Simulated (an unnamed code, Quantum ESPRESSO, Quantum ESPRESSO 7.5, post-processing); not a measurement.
# arsenene, 2 layers, AB stacking in a field-effect set-up

How rigid are the bands of arsenene, 2 layers, AB stacking under field-effect doping?

Program: Quantum ESPRESSO 7.5. Level of theory: plane-wave DFT, LDA, GBRV ultrasoft pseudopotentials (geometry by the unnamed code with PAW datasets; geometry under PBE-D3(BJ)). Results are calculated unless marked as measured.

Most raw output is cut from this account.

**1. The structure**

The cell holds 4 atoms: 4 As. Cell: a = 3.610 Å, b = 3.610 Å, c = 28.100 Å, α = 90.0°, β = 90.0°, γ = 120.0°. It derives from As. Vacuum lies along c.

This sheet is a model structure: its symmetry is held, and its stability is not tested here.

**2. Geometry from the unnamed code**

The geometry comes first, from a plane-wave PAW code, so that the later runs on this slab share one structure.

Contents of input.yaml:

```yaml
crystal:
  lattice:
    - [3.61, 0.0, 0.0]
    - [-1.805, 3.1263517077, 0.0]
    - [0.0, 0.0, 28.1]
  atoms:
    - { symbol: As, position: [0.6666666667, 0.3333333333, 0.3914590747] }
    - { symbol: As, position: [0.3333333333, 0.6666666667, 0.4412811388] }
    - { symbol: As, position: [0.0, 0.0, 0.5587188612] }
    - { symbol: As, position: [0.6666666667, 0.3333333333, 0.6085409253] }
kpoints:
  mp_grid: { grid: [12, 12, 1] }
hamiltonian:
  xc: pbe
  dispersion: d3bj
scf:
  occupations: { method: fermi_dirac, width: 0.05 }
  convergence: { dr2_threshold: 1.0e-08 }
efield:
  axis: 3
  dipole_correction: true
  ramp_position: 0.97
  ramp_width: 0.04
relax:
  f_tol: 0.01
  cell: { fix: [c, alpha, beta] }
output:
  write_potential: true
  write_density: true
  volumetric_format: npy
```

Run with:

```
> dft run input.yaml --threads 8 --pin off --max-ram 16384MiB --backend cpu --events-out ev --progress --plain --runs-dir out
```

Wall time 21 s (8 threads of Arm Neoverse V2, shared host); peak memory 0.9 GiB.

Relaxation path:

| step | energy less that of the first step (eV) | largest force component (eV/Å) | pressure (GPa) | volume (Å³) |
| --- | --- | --- | --- | --- |
| 1 | 0.0000 | 0.2152 | -0.44 | 317.14 |
| 2 | -0.0306 | 0.0273 | 0.09 | 312.86 |
| 3 | -0.0505 | 0.1054 | 0.24 | 316.77 |
| 4 | -0.0673 | 0.0294 | 0.38 | 320.66 |
| 5 | -0.0695 | 0.2669 | 0.16 | 330.37 |
| 6 | -0.0736 | 0.0588 | -0.12 | 327.64 |
| 7 | -0.0782 | 0.0091 | -0.02 | 327.64 |
| 8 | -0.0783 | 0.0074 | 0.01 | 327.87 |
| 9* | -0.0787 | 0.0073 | 0.01 | 327.87 |

Relaxation steps marked * repeat the geometry before them on a plane-wave basis chosen anew for their cell, so energy and pressure can jump there.

Forces are held to the 6 operations that the run works with; a distortion that breaks them can't arise in this run.

| cell as run | before | after | change |
| --- | --- | --- | --- |
| a (Å) | 3.610 | 3.671 | +1.7 % |
| b (Å) | 3.610 | 3.671 | +1.7 % |

The atoms that moved most (Å, along periodic axes as changes of fractional coordinates times the final cell, across vacuum about the mean position):

| atom | dx | dy | dz | length |
| --- | --- | --- | --- | --- |
| As1 | 0.000 | 0.000 | 0.593 | 0.593 |
| As4 | 0.000 | 0.000 | -0.593 | 0.593 |
| As3 | 0.000 | 0.000 | -0.537 | 0.537 |
| As2 | 0.000 | 0.000 | 0.537 | 0.537 |

Final coordinates:

```cif
data_structure
_symmetry_space_group_name_H-M 'P 1'
_symmetry_Int_Tables_number 1
_cell_length_a 3.6706
_cell_length_b 3.6706
_cell_length_c 28.1000
_cell_angle_alpha 90.000
_cell_angle_beta 90.000
_cell_angle_gamma 120.000
_cell_volume 327.87
loop_
_atom_site_label
_atom_site_type_symbol
_atom_site_fract_x
_atom_site_fract_y
_atom_site_fract_z
_atom_site_occupancy
As1 As 0.66667 0.33333 0.41255 1
As2 As 0.33333 0.66667 0.46039 1
As3 As 0.00000 0.00000 0.53961 1
As4 As 0.66667 0.33333 0.58745 1
```

Read from the output:

```
free energy                                                      : -19425.6601 eV
energy at zero smearing                                          : -19425.6573 eV
smearing term TS                                                 : 0.005551 eV
Fermi energy                                                     : -0.1781 eV
gap by band count                                                : 0.1723 eV
symmetry operations                                              : 6
dipole along the normal                                          : -1.62e-6 e·Å
vacuum level at the upper face over a Fermi level inside the gap : 4.145 eV
vacuum level at the lower face over a Fermi level inside the gap : 4.145 eV
```

**3. SCF with pw.x: neutral sheet, no gate**

The neutral sheet is the reference for densities and bands.

Level of this step: plane-wave DFT, LDA, GBRV ultrasoft pseudopotentials (Quantum ESPRESSO 7.5).

Contents of g0.in:

```
&control
  prefix = 'g0'
  outdir = './out'
  pseudo_dir = './pseudo'
  calculation = 'scf'
  tprnfor = .true.
  tefield = .true.
  dipfield = .true.
/
&system
  ibrav = 0
  nat = 4
  ntyp = 1
  ecutwfc = 40
  ecutrho = 200
  occupations = 'smearing'
  smearing = 'fd'
  degauss = 0.004
  edir = 3
  emaxpos = 0.194406
  eopreg = 0.01
  eamp = 0.0
  nbnd = 16
/
&electrons
  conv_thr = 1e-07
  mixing_beta = 0.4
  electron_maxstep = 120
  mixing_mode = 'local-TF'
/
ATOMIC_SPECIES
  As  74.9216  as_lda_v1.uspp.F.UPF
CELL_PARAMETERS angstrom
  3.67056892275029 -0.00000000000000 0.00000000000000
  -1.83528446137514 3.17880593344343 0.00000000000000
  0.00000000000000 0.00000000000000 28.10000000000000
ATOMIC_POSITIONS crystal
  As  0.666666666667 0.333333333333 0.412549748815
  As  0.333333333333 0.666666666667 0.460393513725
  As  -0.000000000000 -0.000000000000 0.539606483220
  As  0.666666666667 0.333333333333 0.587450254240
K_POINTS automatic
  12 12 1 0 0 0
```

Run with:

```
> OMP_NUM_THREADS=1 mpirun -n 8 pw.x -nk 8 -in g0.in > g0.out
```

This step gave:

* free energy: -2165.8873 eV
* energy at zero smearing: -2165.8829 eV
* Fermi energy: -1.317 eV
* dipole along the normal: -1.04e-4 e·Å
* valence top, on the run's zero: -1.364 eV
* conduction bottom, on the run's zero: -1.248 eV
* gap by band count: 0.1165 eV

The run needed 15 iterations to bring the estimated error under 1e-07 Ry.

**4. Valence density**

plot_num = 0 writes the valence density.

Contents of g0.rho.in:

```
&inputpp
  prefix = 'g0'
  outdir = './out'
  filplot = 'g0.rho.dat'
  plot_num = 0
/
```

Run with:

```
> OMP_NUM_THREADS=1 mpirun -n 8 pp.x -in g0.rho.in > g0.rho.out
```

This step gave:

```
electrons by integration : 20.00 e
```

Mean over planes. The valence density, planar mean by z:

| z (Å) | valence density, planar mean (e/Å³) |
| --- | --- |
| 7 | 6.3e-6 |
| 8 | 9.0e-5 |
| 9 | 0.00134 |
| 10 | 0.0213 |
| 11 | 0.190 |
| 12 | 0.304 |
| 13 | 0.263 |
| 14 | 0.154 |
| 15 | 0.239 |
| 16 | 0.323 |
| 17 | 0.201 |
| 18 | 0.0278 |
| 19 | 0.00177 |
| 20 | 1.2e-4 |
| 21 | 8.7e-6 |

Valence density in the ca plane at fractional y = 0.333, with atoms of As within 0.2 Å of it. It is the smooth field of the valence electrons, not physical close to the nuclei.

Ten steps, logarithmic in the rise over the least value, from '0' (0.0 e/Å³) to '9' (1.1 e/Å³), each cell a mean:
```
00000000000123577887665445567787764210000000
00000000000135788788654334567877875310000000
00000000000135788978654333467798886421000000
00000000000135788978654333467799886421000000
00000000000135788788654334567877875310000000
00000000000124577887665445567788764210000000
00000000000012456677766555667766543110000000
00000000000011234566776666777654432100000000
00000000000011234566776666777654432100000000
00000000000012455667766556677666543100000000
```
Columns run along c (16.0 Å, from fractional 0.20 to 0.77 of the cell), rows up along a (3.7 Å). Atoms in or near the plane, at fractional coordinates: As at (0.41, 0.67), As at (0.59, 0.67).

**5. Potential by pp.x**

The neutral sheet's potential is written as the reference.

Contents of g0.pot.in:

```
&inputpp
  prefix = 'g0'
  outdir = './out'
  filplot = 'g0.pot.dat'
  plot_num = 11
/
```

Run with:

```
> OMP_NUM_THREADS=1 mpirun -n 8 pp.x -in g0.pot.in > g0.pot.out
```

**6. Bands along a path: neutral sheet, no gate**

A bands run reads the converged density and follows the path given under K_POINTS.

g0.bands.in is the input of step 3 with these lines changed:

```diff
@@ -1,7 +1,6 @@
 &control
-  prefix = 'g0'
+  prefix = 'g0.bands'
   outdir = './out'
   pseudo_dir = './pseudo'
-  calculation = 'scf'
-  tprnfor = .true.
+  calculation = 'bands'
   tefield = .true.
@@ -41,3 +40,7 @@
   As  0.666666666667 0.333333333333 0.587450254240
-K_POINTS automatic
-  12 12 1 0 0 0
+K_POINTS crystal_b
+4
+  0.0000000000 0.0000000000 0.0000000000 14
+  0.5000000000 0.0000000000 0.0000000000 14
+  0.3333333333 0.3333333333 0.0000000000 14
+  0.0000000000 0.0000000000 0.0000000000 1
```

Run with:

```
> cp -r out/g0.save out/g0.bands.save
> cp out/g0.xml out/g0.bands.xml
> OMP_NUM_THREADS=1 mpirun -n 8 pw.x -nk 8 -in g0.bands.in > g0.bands.out
```

Numbers from this step:

| Quantity | Value |
| --- | --- |
| valence top, on the run's zero | -1.350 eV |
| conduction bottom, on the run's zero | -1.277 eV |
| gap by band count | 0.07223 eV |

Band numbers count within the set of bands kept for display. The electronic bands at the labelled points (eV, zero at the highest filled level of the SCF mesh; v1 is the highest filled band, c1 the lowest empty one):

| point | v4 | v3 | v2 | v1 | c1 | c2 | c3 | c4 |
| --- | --- | --- | --- | --- | --- | --- | --- | --- |
| Γ | -1.60 | -1.42 | -1.42 | -0.42 | 0.12 | 1.51 | 1.51 | 2.11 |
| halfway | -2.90 | -2.27 | -2.09 | -1.24 | 0.51 | 1.83 | 2.29 | 2.54 |
| M | -3.63 | -3.30 | -2.92 | -1.81 | 0.29 | 1.14 | 1.74 | 2.24 |
| halfway | -4.09 | -3.95 | -2.69 | -1.90 | 0.78 | 1.89 | 1.92 | 3.02 |
| K | -3.86 | -3.25 | -3.25 | -2.50 | 1.26 | 1.26 | 2.33 | 4.08 |
| halfway | -3.57 | -3.43 | -1.86 | -0.92 | 0.92 | 1.95 | 2.42 | 2.58 |
| Γ | -1.60 | -1.42 | -1.42 | -0.42 | 0.12 | 1.51 | 1.51 | 2.11 |

An edge by band count lies at the Fermi level or within reach of the smearing, so that band is partly filled.

Along this path the valence top lies near Γ and the conduction bottom between Γ and M.

**7. Self-consistent run: charge -0.0451 e against a gate**

gate = .true. adds a charged plate at zgate that balances tot_charge; a barrier (block_1 to block_2, block_height) keeps the electrons off it, and dipfield leaves the far side free of field. Negative tot_charge adds electrons. The total energies that the log prints beside a gate are not used here.

g1.in is the input of step 3 with these lines changed:

```diff
@@ -1,3 +1,3 @@
 &control
-  prefix = 'g0'
+  prefix = 'g1'
   outdir = './out'
@@ -8,2 +8,3 @@
   dipfield = .true.
+  gate = .true.
 /
@@ -22,2 +23,8 @@
   eamp = 0.0
+  zgate = 0.206406
+  block = .true.
+  block_1 = 0.135231
+  block_2 = 0.27758
+  block_height = 2.0
+  tot_charge = -0.0451
   nbnd = 16
@@ -29,2 +36,3 @@
   mixing_mode = 'local-TF'
+  startingpot = 'file'
 /
```

Run with:

```
> cp -r out/g0.save out/g1.save
> OMP_NUM_THREADS=1 mpirun -n 8 pw.x -nk 8 -in g1.in > g1.out
```

This step gave:

```
Fermi energy : -1.030 eV
```

The run needed 16 iterations to bring the estimated error under 1e-07 Ry.

**8. Valence density**

Contents of g1.rho.in:

```
&inputpp
  prefix = 'g1'
  outdir = './out'
  filplot = 'g1.rho.dat'
  plot_num = 0
/
```

Run with:

```
> OMP_NUM_THREADS=1 mpirun -n 8 pp.x -in g1.rho.in > g1.rho.out
```

Read from the output:

| Quantity | Value |
| --- | --- |
| electrons by integration | 20.05 e |

The density integrates to 20.045 electrons, as the 20.05 of the input ask.

**9. Electrostatic potential**

The potential should show the barrier, the kink at the plate, the step of the dipole correction and a flat far side.

Contents of g1.pot.in:

```
&inputpp
  prefix = 'g1'
  outdir = './out'
  filplot = 'g1.pot.dat'
  plot_num = 11
/
```

Run with:

```
> OMP_NUM_THREADS=1 mpirun -n 8 pp.x -in g1.pot.in > g1.pot.out
```

The potential energy, planar mean oscillates, so the rows of the table below give means over windows of 1 Å about each position, cut where the curve ends. Its maxima inside the range that stand out by 2 % of the span (Å: eV): 5.3: 31.7, 7.5: 29.7, 9.7: 3.71, 11.6: 23.9, 13.0: 23.5, 14.1: 0.894, 15.1: 23.6, 16.5: 23.9. Its minima: 5.9: 28.5, 7.8: 2.69, 10.9: -0.881, 12.3: -5.47, 13.6: -1.09, 14.5: -1.07, 15.8: -5.45, 17.2: -0.800.

Electrostatic potential energy of an electron, with the sawtooth; zero at the Fermi level. The potential energy, planar mean by z; means over each step:

z (Å), potential energy, planar mean (eV) and a bar from the least value:
```
        0        4.4 ####
        1        4.4 ####
        2        4.4 ####
        3        4.4 ####
        4       19.8 ###################
        5       31.6 ##############################
        6       29.0 ###########################
        7       29.3 ############################
        8        7.2 #######
        9        3.4 ###
       10        3.4 ###
       11        6.2 ######
       12        8.4 ########
       13       14.9 ##############
       14        0.0 
       15       14.2 #############
       16        6.8 ######
       17        8.4 ########
       18        3.5 ###
       19        4.4 ####
       20        4.4 ####
       21        4.4 ####
       22        4.4 ####
       23        4.4 ####
       24        4.4 ####
       25        4.4 ####
       26        4.4 ####
       27        4.4 ####
```

**10. Induced charge**

The planar mean oscillates, so the rows of the table below give means over windows of 1 Å about each position, cut where the curve ends. Its maxima inside the range that stand out by 2 % of the span (Å: e/Å³): 10.4: 0.00234, 12.1: 6.3e-4, 15.8: 1.7e-4. Its minima: 11.5: 4.3e-4, 13.0: -3.9e-4, 16.7: -8.4e-5.

Planar mean against z; means over each step:

| z (Å) | planar mean (e/Å³) |
| --- | --- |
| 5 | -6.2e-8 |
| 6 | -6.9e-7 |
| 7 | -6.8e-6 |
| 8 | 3.7e-5 |
| 9 | 4.9e-4 |
| 10 | 0.00180 |
| 11 | 0.00125 |
| 12 | 4.8e-4 |
| 13 | -2.4e-4 |
| 14 | -4.8e-5 |
| 15 | 5.6e-5 |
| 16 | 8.6e-5 |
| 17 | -6.0e-5 |
| 18 | 1.4e-5 |
| 19 | 9.9e-6 |
| 20 | 2.0e-6 |
| 21 | 3.0e-7 |
| 22 | 3.7e-8 |

Table of running integral, electrons below z by z:

| z (Å) | running integral, electrons below z (e/Å²) |
| --- | --- |
| 6 | -2.6e-7 |
| 7 | -2.9e-6 |
| 8 | -7.6e-6 |
| 9 | 1.9e-4 |
| 10 | 0.00134 |
| 11 | 0.00331 |
| 12 | 0.00384 |
| 13 | 0.00392 |
| 14 | 0.00375 |
| 15 | 0.00378 |
| 16 | 0.00390 |
| 17 | 0.00386 |
| 18 | 0.00384 |
| 19 | 0.00386 |
| 20 | 0.00386 |
| 21 | 0.00387 |
| 22 | 0.00387 |
| 23 | 0.00387 |
| 24 | 0.00387 |
| 25 | 0.00387 |
| 26 | 0.00387 |
| 27 | 0.00387 |

**11. Self-consistent run: charge 0.0451 e against a gate**

g2.in is the input of step 7 with these lines changed:

```diff
@@ -1,3 +1,3 @@
 &control
-  prefix = 'g1'
+  prefix = 'g2'
   outdir = './out'
@@ -28,3 +28,3 @@
   block_height = 2.0
-  tot_charge = -0.0451
+  tot_charge = 0.0451
   nbnd = 16
```

Run with:

```
> cp -r out/g1.save out/g2.save
> OMP_NUM_THREADS=1 mpirun -n 8 pw.x -nk 8 -in g2.in > g2.out
```

Read from the output:

```
Fermi energy : -1.608 eV
```

**12. Valence density**

Contents of g2.rho.in:

```
&inputpp
  prefix = 'g2'
  outdir = './out'
  filplot = 'g2.rho.dat'
  plot_num = 0
/
```

Run with:

```
> OMP_NUM_THREADS=1 mpirun -n 8 pp.x -in g2.rho.in > g2.rho.out
```

Read from the output:

```
electrons by integration : 19.95 e
```

**13. Electrostatic potential**

plot_num = 11 writes the bare and Hartree potential. It leaves out exchange and correlation, which fade slowly, so it flattens close to the surface.

Contents of g2.pot.in:

```
&inputpp
  prefix = 'g2'
  outdir = './out'
  filplot = 'g2.pot.dat'
  plot_num = 11
/
```

Run with:

```
> OMP_NUM_THREADS=1 mpirun -n 8 pp.x -in g2.pot.in > g2.pot.out
```

**14. Band structure: charge 0.0451 e against a gate**

g2.bands.in is the input of step 6 with these lines changed:

```diff
@@ -1,3 +1,3 @@
 &control
-  prefix = 'g0.bands'
+  prefix = 'g2.bands'
   outdir = './out'
@@ -7,2 +7,3 @@
   dipfield = .true.
+  gate = .true.
 /
@@ -21,2 +22,8 @@
   eamp = 0.0
+  zgate = 0.206406
+  block = .true.
+  block_1 = 0.135231
+  block_2 = 0.27758
+  block_height = 2.0
+  tot_charge = 0.0451
   nbnd = 16
```

Run with:

```
> cp -r out/g2.save out/g2.bands.save
> cp out/g2.xml out/g2.bands.xml
> OMP_NUM_THREADS=1 mpirun -n 8 pw.x -nk 8 -in g2.bands.in > g2.bands.out
```

Numbers from this step:

* valence top, on the run's zero: -1.581 eV
* conduction bottom, on the run's zero: -1.526 eV
* gap by band count: 0.05563 eV

Band numbers count within the set of bands kept for display. The electronic bands at the labelled points (eV, zero at the Fermi level; # counts the bands kept):

| point | #4 | #5 | #6 | #7 | #8 | #9 | #10 | #11 |
| --- | --- | --- | --- | --- | --- | --- | --- | --- |
| Γ | -1.63 | -1.44 | -1.44 | -0.40 | 0.11 | 1.48 | 1.48 | 2.09 |
| halfway | -2.93 | -2.30 | -2.10 | -1.24 | 0.50 | 1.84 | 2.27 | 2.52 |
| M | -3.66 | -3.31 | -2.95 | -1.82 | 0.28 | 1.15 | 1.71 | 2.22 |
| halfway | -4.11 | -3.97 | -2.69 | -1.92 | 0.78 | 1.89 | 1.91 | 3.02 |
| K | -3.87 | -3.28 | -3.26 | -2.50 | 1.25 | 1.27 | 2.33 | 4.08 |
| halfway | -3.58 | -3.46 | -1.86 | -0.94 | 0.93 | 1.93 | 2.41 | 2.59 |
| Γ | -1.63 | -1.44 | -1.44 | -0.40 | 0.11 | 1.48 | 1.48 | 2.09 |

An edge by band count lies at the Fermi level or within reach of the smearing, so that band is partly filled.

Along this path the valence top lies near Γ and the conduction bottom between Γ and M.

**15. Induced charge**

Planar mean against z:

| z (Å) | planar mean (e/Å³) |
| --- | --- |
| 5 | -4.9e-8 |
| 6 | -5.5e-7 |
| 7 | -6.5e-6 |
| 8 | -5.5e-5 |
| 9 | -3.6e-4 |
| 10 | -0.00174 |
| 11 | -0.00130 |
| 12 | -5.8e-4 |
| 13 | 4.1e-4 |
| 14 | 2.3e-5 |
| 15 | -4.8e-5 |
| 16 | -1.0e-4 |
| 17 | 9.9e-5 |
| 18 | -2.9e-5 |
| 19 | -1.5e-5 |
| 20 | -3.0e-6 |
| 21 | -4.1e-7 |
| 22 | -5.1e-8 |

The running integral, electrons below z by z:

| z (Å) | running integral, electrons below z (e/Å²) |
| --- | --- |
| 6 | -2.6e-7 |
| 7 | -3.0e-6 |
| 8 | -3.0e-5 |
| 9 | -2.1e-4 |
| 10 | -0.00123 |
| 11 | -0.00328 |
| 12 | -0.00384 |
| 13 | -0.00389 |
| 14 | -0.00376 |
| 15 | -0.00382 |
| 16 | -0.00390 |
| 17 | -0.00385 |
| 18 | -0.00383 |
| 19 | -0.00386 |
| 20 | -0.00386 |
| 21 | -0.00387 |
| 22 | -0.00387 |
| 23 | -0.00387 |
| 24 | -0.00387 |
| 25 | -0.00387 |
| 26 | -0.00387 |
| 27 | -0.00387 |

**16. Ground state: charge -0.1129 e against a gate**

g3.in is the input of step 11 with these lines changed:

```diff
@@ -1,3 +1,3 @@
 &control
-  prefix = 'g2'
+  prefix = 'g3'
   outdir = './out'
@@ -28,3 +28,3 @@
   block_height = 2.0
-  tot_charge = 0.0451
+  tot_charge = -0.1129
   nbnd = 16
```

Run with:

```
> cp -r out/g2.save out/g3.save
> OMP_NUM_THREADS=1 mpirun -n 8 pw.x -nk 8 -in g3.in > g3.out
```

This step gave:

| Item | Value |
| --- | --- |
| Fermi energy | -0.6254 eV |

**17. Valence density**

Contents of g3.rho.in:

```
&inputpp
  prefix = 'g3'
  outdir = './out'
  filplot = 'g3.rho.dat'
  plot_num = 0
/
```

Run with:

```
> OMP_NUM_THREADS=1 mpirun -n 8 pp.x -in g3.rho.in > g3.rho.out
```

Numbers from this step:

- electrons by integration: 20.11 e

[end of part 1 of 2]

[Logs are printed without paths, hosts, clocks, repeated set-up lines and the standing remarks that a program may print on its own settings, such as how far it seeks lower states.]

[Hosts, paths, dates, database ids (printed as entryN), source tags and the programs' standing remarks are cut or masked in the printed files.]

[Maps of the electrostatic potential energy from the unnamed code leave out the sawtooth potential of an applied field or a dipole correction, so their vacuum need not be flat; planar profiles and work functions include it.]
